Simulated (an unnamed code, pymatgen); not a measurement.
**BiP: diffraction from a script**

Wanted: positions, intensities and indices of the lines of BiP. A made-up structure: cell and coordinates come from a PBE relaxation of a made-up starting structure.

Library: pymatgen 2026.9.24; kinematic powder X-ray diffraction, neutral independent atoms without anomalous dispersion, Lorentz-polarisation factor of an unpolarised beam without monochromator. For the neutron runs: kinematic powder neutron diffraction, constant wavelength, bound coherent scattering lengths of natural elements, Lorentz factor 1/(sin² θ cos θ), nuclear scattering alone.

## Run 1: Cu Kα (mean) X-rays, λ = 1.54184 Å

Contents of sample.cif:

```cif
data_sample
_cell_length_a 5.84993
_cell_length_b 5.84993
_cell_length_c 5.84993
_cell_angle_alpha 90.0000
_cell_angle_beta 90.0000
_cell_angle_gamma 90.0000
_space_group_name_H-M_alt 'P 1'
_space_group_IT_number 1
loop_
_space_group_symop_operation_xyz
  'x,y,z'
loop_
_atom_site_label
_atom_site_type_symbol
_atom_site_fract_x
_atom_site_fract_y
_atom_site_fract_z
_atom_site_occupancy
  Bi1 Bi 0.500000 0.000000 0.000000 1
  Bi2 Bi 0.500000 0.500000 0.500000 1
  Bi3 Bi 0.000000 0.000000 0.500000 1
  Bi4 Bi 0.000000 0.500000 0.000000 1
  P1 P 0.000000 0.000000 0.000000 1
  P2 P 0.000000 0.500000 0.500000 1
  P3 P 0.500000 0.000000 0.500000 1
  P4 P 0.500000 0.500000 0.000000 1
```

run.py:

```python
from pymatgen.analysis.diffraction.xrd import XRDCalculator
from pymatgen.core import Structure

s = Structure.from_file("sample.cif")
print(s.composition.formula, "|", len(s), "sites | density %.3f g/cm^3" % s.density)
calc = XRDCalculator(wavelength="CuKa", debye_waller_factors={"Bi": 0.49, "P": 0.88})
pat = calc.get_pattern(s, two_theta_range=(10, 80))
print("two_theta,d_spacing,intensity,reflections")
for tt, d, i, hkls in zip(pat.x, pat.d_hkls, pat.y, pat.hkls):
    if i < 0.1:
        continue
    print(f"{tt:.3f},{d:.4f},{i:.2f}," + " ".join("(" + " ".join(map(str, h["hkl"])) + ")x%d" % h["multiplicity"] for h in hkls))
```

```console
$ python run.py
```

```text
Bi4 P4 | 8 sites | density 7.961 g/cm^3
two_theta,d_spacing,intensity,reflections
26.389,3.3775,100.00,(1 1 1)x8
30.563,2.9250,95.96,(2 0 0)x6
43.769,2.0683,70.30,(2 2 0)x12
51.835,1.7638,49.06,(3 1 1)x24
54.324,1.6887,24.25,(2 2 2)x8
63.624,1.4625,11.08,(4 0 0)x6
70.119,1.3421,19.56,(3 3 1)x24
72.222,1.3081,30.07,(4 2 0)x24
```

Time and hardware: 1.2 s on 4 threads of Intel(R) Xeon(R) Platinum 8488C (Sapphire Rapids), on a shared host, peak memory 0.17 GiB.

8 lines are printed; the strongest is 111 at 26.39° (d = 3.377 Å).

## Run 2: neutrons of λ = 1.622 Å

POSCAR:

```
sample
1.0
    5.8499332900     0.0000000000     0.0000000000
    0.0000000000     5.8499332900     0.0000000000
    0.0000000000     0.0000000000     5.8499332900
Bi P
4 4
Direct
0.50000000 0.00000000 0.00000000
0.50000000 0.50000000 0.50000000
0.00000000 0.00000000 0.50000000
0.00000000 0.50000000 0.00000000
0.00000000 0.00000000 0.00000000
0.00000000 0.50000000 0.50000000
0.50000000 0.00000000 0.50000000
0.50000000 0.50000000 0.00000000
```

File run.py:

```python
from pymatgen.analysis.diffraction.neutron import NDCalculator
from pymatgen.core import Structure

s = Structure.from_file("POSCAR")
print(s.composition.formula, "|", len(s), "sites | density %.3f g/cm^3" % s.density)
calc = NDCalculator(wavelength=1.622)
pat = calc.get_pattern(s, two_theta_range=(0, 150))
rows = sorted(zip(pat.y, pat.x, pat.d_hkls, pat.hkls), key=lambda r: -r[0])[:25]
print("the strongest lines\n     I   2theta       d  hkl")
for i, tt, d, hkls in rows:
    print("%6.1f %8.3f %7.4f  " % (i, tt, d) + " ".join("(" + " ".join(map(str, h["hkl"])) + ")x%d" % h["multiplicity"] for h in hkls))
```

```console
$ python run.py
```

```text
Bi4 P4 | 8 sites | density 7.961 g/cm^3
the strongest lines
     I   2theta       d  hkl
 100.0   46.172  2.0683  (2 2 0)x12
  95.7   32.194  2.9250  (2 0 0)x6
  93.8   76.631  1.3081  (4 2 0)x24
  92.1  112.569  0.9750  (4 4 2)x24 (6 0 0)x6
  85.1  133.734  0.8819  (6 2 2)x24
  83.6   85.557  1.1941  (4 2 2)x24
  76.5  122.517  0.9250  (6 2 0)x24
  46.6   57.402  1.6887  (2 2 2)x8
  37.1  103.300  1.0341  (4 4 0)x12
  36.7  147.679  0.8444  (4 4 4)x8
  27.6   67.358  1.4625  (4 0 0)x6
  10.4   27.787  3.3775  (1 1 1)x8
   9.3   54.748  1.7638  (3 1 1)x24
   9.1  110.204  0.9888  (5 3 1)x48
   6.5   92.169  1.1258  (5 1 1)x24 (3 3 3)x8
   6.0   74.356  1.3421  (3 3 1)x24
   5.1  130.758  0.8921  (5 3 3)x24
```

It took 1.4 s on 4 threads of Intel(R) Xeon(R) Platinum 8488C (Sapphire Rapids), on a shared host, peak memory 0.17 GiB.

17 lines are printed; the strongest is 220 at 46.17° (d = 2.068 Å).

## Run 3: Cu Kα (mean) X-rays, λ = 1.54184 Å

Contents of run.py:

```python
from pymatgen.analysis.diffraction.xrd import XRDCalculator
from pymatgen.core import Structure

s = Structure.from_file("sample.cif")
print(s.composition.formula, "|", len(s), "sites | density %.3f g/cm^3" % s.density)
calc = XRDCalculator(wavelength="CuKa")
pat = calc.get_pattern(s, two_theta_range=(10, 90))
rows = sorted(zip(pat.y, pat.x, pat.d_hkls, pat.hkls), key=lambda r: -r[0])[:25]
print("the strongest lines\n     I   2theta       d  hkl")
for i, tt, d, hkls in rows:
    print("%6.1f %8.3f %7.4f  " % (i, tt, d) + " ".join("(" + " ".join(map(str, h["hkl"])) + ")x%d" % h["multiplicity"] for h in hkls))
```

```console
$ python run.py
```

```text
Bi4 P4 | 8 sites | density 7.961 g/cm^3
the strongest lines
     I   2theta       d  hkl
 100.0   26.389  3.3775  (1 1 1)x8
  97.3   30.563  2.9250  (2 0 0)x6
  73.5   43.769  2.0683  (2 2 0)x12
  51.6   51.835  1.7638  (3 1 1)x24
  34.5   72.222  1.3081  (4 2 0)x24
  26.4   80.422  1.1941  (4 2 2)x24
  26.2   54.324  1.6887  (2 2 2)x8
  21.6   70.119  1.3421  (3 3 1)x24
  17.5   86.434  1.1258  (5 1 1)x24 (3 3 3)x8
  12.3   63.624  1.4625  (4 0 0)x6
```

Run time: 1.2 s on 4 threads of Intel(R) Xeon(R) Platinum 8488C (Sapphire Rapids), with other jobs on the host, peak memory 0.18 GiB.

10 lines are printed; the strongest is 111 at 26.39° (d = 3.377 Å).

**Reading.** The cell of run 1 is cubic, Fm-3m. All indices obey h, k, l all odd or all even, so the lattice is face-centred (F). The space group sets no further condition on zones or rows. Absences alone leave F23, Fm-3, F432, F-43m and Fm-3m; intensities must choose among them.

[Logs are printed without paths, hosts, clocks, repeated set-up lines and the standing remarks that a program may print on its own settings, such as how far it seeks lower states.]

[A formula made up here can match a known compound.]
